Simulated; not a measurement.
System: Ca(111) monolayer.

The cell holds 1 atom: 1 Ca. Its edges and angles: a = 3.946 Å, b = 3.946 Å, c = 18.000 Å, α = 90.0°, β = 90.0°, γ = 60.0°. Vacuum lies along c.

```xyz
1
Lattice="3.9457 0.0000 0.0000 1.9728 3.4170 0.0000 0.0000 0.0000 18.0000" Properties=species:S:1:pos:R:3
Ca    3.9457    2.2780    9.0000
```

Computed with an electronic-structure code: plane-wave DFT, PBE, built-in PAW. Run with metal Ca, face 111, setting 1 layer.

Running mean over 3.222 Å of the planar mean; the ramp of the sawtooth is left out.

**Question.** What does the calculation give for the electron's electrostatic potential energy less the Fermi level against z?

In the vacuum the potential turns flat, and its height over the Fermi level, 2.84 eV, is the work function of the face beside that plateau.

Table of electron's electrostatic potential energy less the Fermi level by z:

```csv
z (Å),electron's electrostatic potential energy less the Fermi level (eV)
3.0,2.84
3.5,2.84
4.0,2.83
4.5,2.82
5.0,2.78
5.5,2.70
6.0,2.49
6.5,2.03
7.0,0.931
7.5,-0.885
8.0,-2.43
8.5,-3.13
9.0,-3.31
9.5,-3.13
10.0,-2.43
10.5,-0.885
11.0,0.931
11.5,2.03
12.0,2.49
12.5,2.70
13.0,2.78
13.5,2.82
14.0,2.83
14.5,2.84
15.0,2.84
```

Wall times in the study that this comes from, which may hold more runs than are used here (PBE, Ca, k-mesh 12×12×1, cutoff 420 eV), all on 2 threads of Arm Neoverse V2, shared host:

| run | atoms | runs | wall time |
| --- | --- | --- | --- |
| SCF | 1 | 1 | 3 s |
| SCF | 2 | 1 | 4.7 s |
| SCF | 3 | 1 | 8.7 s |
| SCF | 4 | 1 | 12 s |
| SCF | 5 | 1 | 19 s |
| SCF | 6 | 1 | 25 s |
| SCF | 8 | 1 | 44 s |
| SCF | 10 | 1 | 71 s |
| SCF | 13 | 1 | 2.1 min |
| SCF | 7 | 3 | 25 to 44 s each |
| SCF (altered settings) | 1 | 1 | 2.9 min |

[Logs are printed without paths, hosts, clocks, repeated set-up lines and the standing remarks that a program may print on its own settings, such as how far it seeks lower states.]

[Hosts, paths, dates, database ids (printed as entryN), source tags and the programs' standing remarks are cut or masked in the printed files.]

[Maps of the electrostatic potential energy from the program leave out the sawtooth potential of an applied field or a dipole correction, so their vacuum need not be flat; planar profiles and work functions include it.]
